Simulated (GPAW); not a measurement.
# Magnetic state of 1 ML Fe on W(001), 1 substrate layers from several starts

Does 1 ML Fe on W(001), 1 substrate layers prefer parallel or opposed moments, or none?

Calculated with GPAW 26.7.0; LDA; plane waves with GPAW's PAW setups, scalar-relativistic.

### 1. The starting structure

The cell holds 2 atoms: 1 W and 1 Fe. Its edges and angles: a = 3.165 Å, b = 3.165 Å, c = 15.382 Å, α = 90.0°, β = 90.0°, γ = 90.0°. pseudomorphic film on the substrate's lattice, hard-sphere layer spacings, unrelaxed, 14 A of vacuum. Vacuum lies along c.

### 2. Start 1: ferro +

The parallel start comes first: it fits the smallest cell, keeps the most symmetry and shows whether parallel moments form.

File order1.py:

```python
import json
import numpy as np
from ase import Atoms
from ase.parallel import paropen, parprint
from gpaw import GPAW

atoms = Atoms(['W', 'Fe'],
    cell=[[3.16469, 0.0, 0.0],
         [0.0, 3.16469, 0.0],
         [0.0, 0.0, 15.382431]],
    scaled_positions=[[0.0, 0.0, 0.455065],
         [0.5, 0.5, 0.544935]],
    pbc=True,
    magmoms=[0.0, 2.8])
atoms.calc = GPAW(mode={'name': 'pw', 'ecut': 550},
    xc='LDA',
    kpts={'size': (8, 8, 1), 'gamma': True},
    occupations={'name': 'fermi-dirac', 'width': 0.05},
    convergence={'density': 1e-05, 'energy': 1e-05},
    maxiter=200,
    symmetry={'tolerance': 1e-4},
    txt='order1.txt')
e = atoms.get_potential_energy(force_consistent=True)
res = {'free_energy': e, 'energy_sigma0': atoms.get_potential_energy(), 'fermi_energy': atoms.calc.get_fermi_level()}
res['moments'] = atoms.get_magnetic_moments().tolist()
res['total'] = atoms.get_magnetic_moment()
parprint('site moments (muB):', np.round(res['moments'], 3))
parprint(f"total moment: {res['total']:.3f} muB")
parprint(f'free energy: {e:.6f} eV')
atoms.calc.write('order1.gpw')
with paropen('results.json', 'w') as f:
    json.dump(res, f)
```

The run is started by

```
> OMP_NUM_THREADS=1 mpirun -n 2 gpaw python order1.py > order1.log
```

The log of the run:

```text
site moments (muB): [-0.224  2.481]
total moment: 2.497 muB
free energy: -17.547791 eV

--- order1.txt ---
Input parameters:
  mode=PW(ecut=550),
  convergence={'density': 1e-05, 'energy': 1e-05},
  kpts=MonkhorstPack(size=(8, 8, 1), gamma=True),
  maxiter=200,
  occupations=Occupations(name='fermi-dirac', width=0.05),
  symmetry=Symmetry(tolerance=0.0001),
  xc=XC(name='LDA')

Diagonalizing LCAO Hamiltonian
Converting LCAO to pw mode
   .-------.
  /|       |
 * |       |
 | |       |
 | |       |
 | |       |
 | |       |
 | |       |
 | |       |
 | |       |
 | |  Fe   |
 | |       |
 W |       |
 | |       |
 | |       |
 | |       |
 | |       |
 | |       |
 | |       |
 | .-------.
 |/       /
 *-------*

Atoms  # Å, Bohr magnetons
|   | symbol |        x |        y |        z |    initial magnetic moments |
|---|--------|----------|----------|----------|-----------------------------|
| 0 |      W | 0.000000 | 0.000000 | 7.000006 | ( 0.0000,  0.0000,  0.0000) |
| 1 |     Fe | 1.582345 | 1.582345 | 8.382425 | ( 0.0000,  0.0000,  2.8000) |

Unit cell  # Å
| periodic |        x |        y |         z |   lengths |    angles |
|----------|----------|----------|-----------|-----------|-----------|
|      yes | 3.164690 | 0.000000 |  0.000000 |  3.164690 | 90.000000 |
|      yes | 0.000000 | 3.164690 |  0.000000 |  3.164690 | 90.000000 |
|      yes | 0.000000 | 0.000000 | 15.382431 | 15.382431 | 90.000000 |

Number of symmetries: 8

BZ-sampling:
  Number of BZ points: 64
  Number of IBZ points: 15

  Monkhorst-Pack size: [8, 8, 1]
  Monkhorst-Pack shift: [0.0625, 0.0625, 0.0]

K-points  # in reciprocal-cell coordinates
|     |                                coordinates |     weight |
|-----|--------------------------------------------|------------|
|   0 | (  0.00000000,   0.00000000,   0.00000000) | 0.01562500 |
|   1 | (  0.12500000,   0.00000000,   0.00000000) | 0.06250000 |
|   2 | (  0.12500000,   0.12500000,   0.00000000) | 0.06250000 |
|   3 | (  0.25000000,   0.00000000,   0.00000000) | 0.06250000 |
|   4 | (  0.25000000,   0.12500000,   0.00000000) | 0.12500000 |
|   5 | (  0.25000000,   0.25000000,   0.00000000) | 0.06250000 |
|   6 | (  0.37500000,   0.00000000,   0.00000000) | 0.06250000 |
|   7 | (  0.37500000,   0.12500000,   0.00000000) | 0.12500000 |
|   8 | (  0.37500000,   0.25000000,   0.00000000) | 0.12500000 |
|   9 | (  0.37500000,   0.37500000,   0.00000000) | 0.06250000 |
| ... |                                            |            |
|  14 | (  0.50000000,   0.50000000,   0.00000000) | 0.01562500 |

Plane wave coefficients: 4556
Cutoff: 550.0 eV

Spin-components: 2 (collinear spins)
Bands:           19
Projectors:      12
Spin-degeneracy: 1
Datatype:        complex128

Parallelization:
  kpt:    2
  domain: 1
  band:   1

Density:
  Valence electrons: 22.0
  Components: 2
  Grid points: [18 18 84]
  Charge: 0.0  # |e|

Potential:
  Grid points: [18 18 84]

species:
  W:
    name:    Tungsten
    Z:       74.0
    valence: 14
    core:    60
    charge:  0.0  # [|e|]
    compensation charges:
      type: gauss
      rc: 0.40  # [Å]
      lmax: 2
    cutoffs:
      filter: 2.36  # [Å]
      core: 3.02  # [Å]
    projectors
    | kind |    occ | energy [eV] | rcut [Å] |
    |------|--------|-------------|----------|
    |   5s |  2.000 |     -79.053 |    1.344 |
    |   6s |  2.000 |      -5.886 |    1.344 |
    |   5p |  6.000 |     -43.417 |    1.355 |
    |   6p |  0.000 |      -1.469 |    1.355 |
    |   5d |  4.000 |      -4.693 |    1.228 |
    |    d |        |      22.518 |    1.228 |

    Using partial waves for W as LCAO basis

  Fe:
    name:    Iron
    Z:       26.0
    valence: 8
    core:    18
    charge:  0.0  # [|e|]
    compensation charges:
      type: gauss
      rc: 0.33  # [Å]
      lmax: 2
    cutoffs:
      filter: 2.06  # [Å]
      core: 2.67  # [Å]
    projectors
    | kind |    occ | energy [eV] | rcut [Å] |
    |------|--------|-------------|----------|
    |   4s |  2.000 |      -5.481 |    1.164 |
    |   4p |  0.000 |      -1.431 |    1.058 |
    |   3d |  6.000 |      -7.753 |    1.058 |
    |    s |        |      21.730 |    1.164 |
    |    p |        |      25.780 |    1.058 |
    |    d |        |      19.459 |    1.058 |

    Using partial waves for Fe as LCAO basis

Reference energy: -473074.045584  # eV

eigensolver:
  PPCG
  Converge bands: occupied
  niter=2

density mixing:
  MSR1-Mixer
  Pratt-step length: 0.05
  Maximum mixing coefficient: 0.75
  Old densities: 10
  SVD Regularization: 0.005
  Good broyden scale: 1.0
  Trust region scale: 1.0
  Backstep threshold: 4.0
  History deletion threshold: 6.0
  Fourier metric: weight=20.0, sigma=0.015

occupation numbers:
  Fermi-Dirac:
    width: 0.0500  # eV

poisson solver:
  ecut: 4400.0  # eV

xc functional:
  name: None

convergence criteria:
- Maximum integral of absolute [dens]ity change: 1e-05 electrons / valence electron
- Maximum [total energy] change in last 3 cyles: 1e-05 eV / valence electron
- Maximum integral of absolute [eigenst]ate change: 4e-08 eV^2 / valence electron
maximum number of iterations: 200

SCF iterations
|iter     |      energy | eigst |  dens |  magmom |
|---------|-------------|-------|-------|---------|
|iter:   1|       0s |  -19.964292 | +0.29 |       |  +2.8036|
|iter:   2|       1s |  -18.524432 | -0.84 | -0.58 |  +2.7398|
|iter:   3|       2s |  -18.158922 | -1.46 | -0.84 |  +2.7429|
|iter:   4|       3s |  -17.712738 | -0.98 | -0.98 |  +2.6437|
|iter:   5|       4s |  -17.517575 | -1.26 | -1.02 |  +2.6224|
|iter:   6|       5s |  -17.509653 | -1.85 | -1.30 |  +2.5810|
|iter:   7|       6s |  -17.513022 | -2.09 | -1.40 |  +2.5537|
|iter:   8|       7s |  -17.526771 | -2.85 | -1.64 |  +2.5172|
|iter:   9|       8s |  -17.526085 | -2.83 | -1.64 |  +2.5011|
|iter:  10|       9s |  -17.526685 | -3.71 | -2.25 |  +2.4995|
|iter:  11|      10s |  -17.527122 | -3.71 | -2.19 |  +2.5001|
|iter:  12|      11s |  -17.527722 | -4.27 | -2.76 |  +2.5001|
|iter:  13|      12s |  -17.527505 | -4.54 | -2.43 |  +2.5014|
|iter:  14|      13s |  -17.527541c| -4.61 | -2.80 |  +2.5040|
|iter:  15|      14s |  -17.527511c| -5.78 | -3.39 |  +2.5026|
|iter:  16|      15s |  -17.527500c| -6.30 | -3.68 |  +2.5015|
|iter:  17|      16s |  -17.527490c| -6.54 | -3.95 |  +2.5004|
|iter:  18|      17s |  -17.527486c| -6.87 | -4.08 |  +2.4996|
|iter:  19|      18s |  -17.527476c| -7.22 | -4.23 |  +2.4980|
|iter:  20|      19s |  -17.527471c| -7.62c| -4.42 |  +2.4972|
|iter:  21|      19s |  -17.527471c| -7.81c| -4.83 |  +2.4970|
|iter:  22|      20s |  -17.527472c| -8.35c| -5.33c|  +2.4970|

Converged in 22 steps
Energy contributions relative to reference atoms: (reference = -473074.045584)

Energy contributions:
  Kinetic:         -17.610753
  Coulomb:          13.786262
  Zero:             -0.085037
  External:          0.000000
  Xc:              -13.597626
  Entropy:          -0.040638
  Spinorbit:         0.000000
  ----------------------------
  Free energy:     -17.547791
  Extrapolated:    -17.527472

dipole moment: (-11.818246, -11.818246, 0.042042)  # |e|*Ang

Total magnetic moment: (0.000000, 0.000000, 2.497042)

Local magnetic moments
|        x |        y |         z |
|----------|----------|-----------|
| 0.000000 | 0.000000 | -0.223676 |  # W    0
| 0.000000 | 0.000000 |  2.481386 |  # Fe   1

Fermi level: -1.612
Eigenvalues  # (at kpt = [0.000, 0.000, 0.000])
| band index |      eig [eV] | occ [0-1] |      eig [eV] | occ [0-1] |
|------------|---------------|-----------|---------------|-----------|
|          0 |       -75.405 |     1.000 |       -75.505 |     1.000 |
|        ... |               |           |               |           |
|          4 |        -7.743 |     1.000 |        -7.612 |     1.000 |
|          5 |        -5.352 |     1.000 |        -4.432 |     1.000 |
|          6 |        -4.936 |     1.000 |        -4.094 |     1.000 |
|          7 |        -3.627 |     1.000 |        -1.756 |     0.946 |
|          8 |        -3.627 |     1.000 |        -1.729 |     0.912 |
|          9 |        -3.446 |     1.000 |        -1.729 |     0.912 |
|         10 |        -2.831 |     1.000 |        -1.645 |     0.656 |
|         11 |        -2.399 |     1.000 |        -1.059 |     0.000 |
|         12 |        -1.667 |     0.748 |        -0.970 |     0.000 |
|         13 |        -0.240 |     0.000 |        -0.051 |     0.000 |
|         14 |        -0.240 |     0.000 |        -0.051 |     0.000 |
|         15 |         1.065 |     0.000 |         1.210 |     0.000 |
|         16 |         1.669 |     0.000 |         2.058 |     0.000 |
|         17 |         3.219 |     0.000 |         3.316 |     0.000 |
|         18 |         3.466 |     0.000 |         3.551 |     0.000 |

No gap
No difference between direct/indirect transitions
```

It took 23 s on 2 MPI ranks of Intel Xeon 6975P-C (Granite Rapids), shared host; peak memory 0.49 GiB; 46 s of CPU time.

Numbers from this step:

* magnetization: 2.497 μB
* final state: ferromagnetic
* largest moment: 2.481 μB

After 22 cycles the largest moment stands at 2.48 μB.

### 3. Run 2 (antiferro q=(1/2,1/2,0) +-)

An opposed order shows whether the pairs that it reverses prefer unlike signs.

The cell is doubled to 4 atoms to hold this order. Its mesh is chosen so that both cells sample the same points.

File order2.py:

```python
import json
import numpy as np
from ase import Atoms
from ase.parallel import paropen, parprint
from gpaw import GPAW

atoms = Atoms(['W', 'W', 'Fe', 'Fe'],
    cell=[[6.32938, 0.0, 0.0],
         [3.16469, 3.16469, 0.0],
         [0.0, 0.0, 15.382431]],
    scaled_positions=[[0.0, 0.0, 0.455065],
         [0.5, 0.0, 0.455065],
         [0.0, 0.5, 0.544935],
         [0.5, 0.5, 0.544935]],
    pbc=True,
    magmoms=[0.0, 0.0, 2.8, -2.8])
atoms.calc = GPAW(mode={'name': 'pw', 'ecut': 550},
    xc='LDA',
    kpts={'size': (4, 8, 1), 'gamma': True},
    occupations={'name': 'fermi-dirac', 'width': 0.05},
    convergence={'density': 1e-05, 'energy': 1e-05},
    maxiter=200,
    symmetry={'tolerance': 1e-4},
    txt='order2.txt')
e = atoms.get_potential_energy(force_consistent=True)
res = {'free_energy': e, 'energy_sigma0': atoms.get_potential_energy(), 'fermi_energy': atoms.calc.get_fermi_level()}
res['moments'] = atoms.get_magnetic_moments().tolist()
res['total'] = atoms.get_magnetic_moment()
parprint('site moments (muB):', np.round(res['moments'], 3))
parprint(f"total moment: {res['total']:.3f} muB")
parprint(f'free energy: {e:.6f} eV')
atoms.calc.write('order2.gpw')
with paropen('results.json', 'w') as f:
    json.dump(res, f)
```

The run is started by

```
> OMP_NUM_THREADS=1 mpirun -n 2 gpaw python order2.py > order2.log
```

The log of the run:

```text
site moments (muB): [-0.    -0.     2.422 -2.422]
total moment: -0.000 muB
free energy: -35.243892 eV

--- order2.txt ---
Input parameters:
  mode=PW(ecut=550),
  convergence={'density': 1e-05, 'energy': 1e-05},
  kpts=MonkhorstPack(size=(4, 8, 1), gamma=True),
  maxiter=200,
  occupations=Occupations(name='fermi-dirac', width=0.05),
  symmetry=Symmetry(tolerance=0.0001),
  xc=XC(name='LDA')

Diagonalizing LCAO Hamiltonian
Converting LCAO to pw mode

            Fe     Fe

       W      W

Atoms  # Å, Bohr magnetons
|   | symbol |        x |        y |        z |    initial magnetic moments |
|---|--------|----------|----------|----------|-----------------------------|
| 0 |      W | 0.000000 | 0.000000 | 7.000006 | ( 0.0000,  0.0000,  0.0000) |
| 1 |      W | 3.164690 | 0.000000 | 7.000006 | ( 0.0000,  0.0000,  0.0000) |
| 2 |     Fe | 1.582345 | 1.582345 | 8.382425 | ( 0.0000,  0.0000,  2.8000) |
| 3 |     Fe | 4.747035 | 1.582345 | 8.382425 | ( 0.0000,  0.0000, -2.8000) |

Unit cell  # Å
| periodic |        x |        y |         z |   lengths |    angles |
|----------|----------|----------|-----------|-----------|-----------|
|      yes | 6.329380 | 0.000000 |  0.000000 |  6.329380 | 90.000000 |
|      yes | 3.164690 | 3.164690 |  0.000000 |  4.475548 | 90.000000 |
|      yes | 0.000000 | 0.000000 | 15.382431 | 15.382431 | 45.000000 |

Number of symmetries: 2

BZ-sampling:
  Number of BZ points: 32
  Number of IBZ points: 18

  Monkhorst-Pack size: [4, 8, 1]
  Monkhorst-Pack shift: [0.125, 0.0625, 0.0]

Plane wave coefficients: 9054
Cutoff: 550.0 eV

Spin-components: 2 (collinear spins)
Bands:           31
Projectors:      24
Spin-degeneracy: 1
Datatype:        complex128

Parallelization:
  kpt:    2
  domain: 1
  band:   1

Density:
  Valence electrons: 44.0
  Components: 2
  Grid points: [35 25 84]
  Charge: 0.0  # |e|

Potential:
  Grid points: [35 25 84]

[... setups left out ...]
Reference energy: -946148.091169  # eV

eigensolver:
  PPCG
  Converge bands: occupied
  niter=2

density mixing:
  MSR1-Mixer
  Pratt-step length: 0.05
  Maximum mixing coefficient: 0.75
  Old densities: 10
  SVD Regularization: 0.005
  Good broyden scale: 1.0
  Trust region scale: 1.0
  Backstep threshold: 4.0
  History deletion threshold: 6.0
  Fourier metric: weight=20.0, sigma=0.015

occupation numbers:
  Fermi-Dirac:
    width: 0.0500  # eV

poisson solver:
  ecut: 4400.0  # eV

xc functional:
  name: None

convergence criteria:
- Maximum integral of absolute [dens]ity change: 1e-05 electrons / valence electron
- Maximum [total energy] change in last 3 cyles: 1e-05 eV / valence electron
- Maximum integral of absolute [eigenst]ate change: 4e-08 eV^2 / valence electron
maximum number of iterations: 200

SCF iterations
|iter     |      energy | eigst |  dens |  magmom |
|---------|-------------|-------|-------|---------|
|iter:   1|       0s |  -39.936783 | +0.31 |       |  +0.0000|
|iter:   2|       5s |  -36.917652 | -0.63 | -0.60 |  +0.0000|
|iter:   3|       9s |  -36.439916 | -1.34 | -0.93 |  +0.0000|
|iter:   4|      14s |  -35.329388 | -0.61 | -1.00 |  +0.0000|
|iter:   5|      19s |  -35.204254 | -1.27 | -1.20 |  +0.0000|
|iter:   6|      24s |  -35.187193 | -1.60 | -1.34 |  -0.0000|
|iter:   7|      28s |  -35.186218 | -2.12 | -1.50 |  +0.0002|
|iter:   8|      33s |  -35.231266 | -2.47 | -1.73 |  -0.0074|
|iter:   9|      37s |  -35.206335 | -2.64 | -1.68 |  +0.0012|
|iter:  10|      42s |  -35.204600 | -3.04 | -1.97 |  -0.0011|
|iter:  11|      47s |  -35.205181 | -3.81 | -2.55 |  -0.0006|
|iter:  12|      51s |  -35.205536 | -3.86 | -2.65 |  -0.0005|
|iter:  13|      56s |  -35.205310c| -4.19 | -2.60 |  -0.0005|
|iter:  14|      61s |  -35.205460c| -4.87 | -3.05 |  -0.0001|
|iter:  15|      65s |  -35.205490c| -5.04 | -3.19 |  -0.0003|
|iter:  16|      70s |  -35.205409c| -5.11 | -3.23 |  -0.0002|
|iter:  17|      75s |  -35.205404c| -6.16 | -3.77 |  -0.0002|
|iter:  18|      79s |  -35.205387c| -6.40 | -3.94 |  -0.0001|
|iter:  19|      84s |  -35.205402c| -6.76 | -3.80 |  -0.0001|
|iter:  20|      88s |  -35.205402c| -7.29 | -4.23 |  -0.0001|
|iter:  21|      92s |  -35.205397c| -7.61c| -4.46 |  -0.0001|
|iter:  22|      94s |  -35.205399c| -7.69c| -4.84 |  -0.0001|
|iter:  23|      97s |  -35.205399c| -8.03c| -5.44c|  -0.0001|

Converged in 23 steps
Energy contributions relative to reference atoms: (reference = -946148.091169)

Energy contributions:
  Kinetic:         -37.420808
  Coulomb:          29.220871
  Zero:             -0.165923
  External:          0.000000
  Xc:              -26.801045
  Entropy:          -0.076986
  Spinorbit:         0.000000
  ----------------------------
  Free energy:     -35.243892
  Extrapolated:    -35.205399

dipole moment: (-62.813998, -23.640442, 0.073363)  # |e|*Ang

Total magnetic moment: (0.000000, 0.000000, -0.000098)

Local magnetic moments
|        x |        y |         z |
|----------|----------|-----------|
| 0.000000 | 0.000000 | -0.000027 |  # W    0
| 0.000000 | 0.000000 | -0.000026 |  # W    1
| 0.000000 | 0.000000 |  2.422271 |  # Fe   2
| 0.000000 | 0.000000 | -2.422279 |  # Fe   3

Fermi level: -1.592
Eigenvalues  # (at kpt = [0.000, 0.000, 0.000])
| band index |      eig [eV] | occ [0-1] |      eig [eV] | occ [0-1] |
|------------|---------------|-----------|---------------|-----------|
|          0 |       -75.525 |     1.000 |       -75.525 |     1.000 |
|        ... |               |           |               |           |
|         13 |        -4.073 |     1.000 |        -4.073 |     1.000 |
|         14 |        -4.073 |     1.000 |        -4.073 |     1.000 |
|         15 |        -2.793 |     1.000 |        -2.793 |     1.000 |
|         16 |        -2.735 |     1.000 |        -2.736 |     1.000 |
|         17 |        -2.735 |     1.000 |        -2.735 |     1.000 |
|         18 |        -2.625 |     1.000 |        -2.625 |     1.000 |
|         19 |        -2.286 |     1.000 |        -2.286 |     1.000 |
|         20 |        -1.713 |     0.917 |        -1.713 |     0.917 |
|         21 |        -1.494 |     0.123 |        -1.494 |     0.123 |
|         22 |        -1.494 |     0.123 |        -1.494 |     0.123 |
|         23 |        -0.939 |     0.000 |        -0.939 |     0.000 |
|         24 |        -0.724 |     0.000 |        -0.724 |     0.000 |
|         25 |        -0.186 |     0.000 |        -0.186 |     0.000 |
|         26 |        -0.186 |     0.000 |        -0.186 |     0.000 |
|         27 |        -0.166 |     0.000 |        -0.166 |     0.000 |
|         28 |         1.085 |     0.000 |         1.085 |     0.000 |
|        ... |               |           |               |           |
|         30 |         1.477 |     0.000 |         1.477 |     0.000 |

No gap
No difference between direct/indirect transitions
```

Wall time 1.8 min (2 MPI ranks); peak memory 0.82 GiB.

Spin moment in the augmentation sphere by atom:

| atom | spin moment in the augmentation sphere (μB) |
| --- | --- |
| W1 | 0.00 |
| W2 | 0.00 |
| Fe3 | 2.42 |
| Fe4 | -2.42 |

This step gave:

```yaml
magnetization: 0 μB
final_state: antiferromagnetic
```

It lies 74.2 meV a seeded atom under the first start, and its largest moment is 2.42 μB against 2.48 μB.

(Part 1 of 2 ends here.)

[Logs and program files are shortened in this print: banners, set-up blocks, solver, clock and traceback lines can be left out without a mark of their own.]

[Logs are printed without paths, hosts, clocks, repeated set-up lines and the standing remarks that a program may print on its own settings, such as how far it seeks lower states.]

[Hosts, paths, dates, database ids (printed as entryN), source tags and the programs' standing remarks are cut or masked in the printed files.]

[Where a cell is said to come from a database of computed structures, the database is the Materials Project.]
